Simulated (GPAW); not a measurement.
Computed results, one entry a study.

```json
{"subject": "RhCl3 monolayer: simulated STM images", "lattice_ang": [[6.0825, 0.0, 0.0], [-3.0412, 5.2676, 0.0], [0.0, 0.0, 18.6343]], "atoms": [["Cl", 0.6461, 0.0, 0.4293], ["Cl", 1.0, 0.6461, 0.4293], ["Cl", 0.3539, 0.3539, 0.4293], ["Rh", 0.3333, 0.6667, 0.5], ["Rh", 0.6667, 0.3333, 0.5], ["Cl", 0.3539, 0.0, 0.5707], ["Cl", 0.0, 0.3539, 0.5707], ["Cl", 0.6461, 0.6461, 0.5707]], "method": "GPAW, PAW setups; slab in vacuum (and 1 further level or step)", "program": "GPAW 26.7.0", "settings_of_one_run": "mode pw, cutoff 400 eV, PBE, k mesh (6, 6), fermi-dirac smearing, smearing width 0.05 eV, nbands 160, dipole on, probe 5.8 Å, height 3 Å, vac 8 Å, STM (-1, 1) V", "cost": "3 runs, 37 min in all on 1 thread of Intel Xeon Platinum 8259CL at 2.50GHz (Skylake/Cascade Lake), shared host (the runs of this entry)", "notes": "This run has no spin polarisation, although Rh can carry a moment. The images are of Tersoff-Hamann type: an s-wave tip, no tip-sample forces, heights closer than in a microscope. The layer’s cell and atoms come from the relaxation; spin-orbit coupling and temperature are left out.", "results": {"work_function_both_faces_fermi_level_placed_in_the_gap_by_the_smearing": "5.80 eV", "ionisation_energy_from_the_upper_face_highest_filled_level_on_the_mesh": "6.58 eV", "electron_affinity_from_the_upper_face_lowest_empty_kohn_sham_level_on_the_mesh": "4.96 eV", "dipole_along_the_normal": "-5.2e-4 e Å", "corrugation_at_minus_1_v": "0.543 Å", "corrugation_at_1_v": "0.435 Å"}}
```

[Logs are printed without paths, hosts, clocks, repeated set-up lines and the standing remarks that a program may print on its own settings, such as how far it seeks lower states.]

[Hosts, paths, dates, database ids (printed as entryN), source tags and the programs' standing remarks are cut or masked in the printed files.]
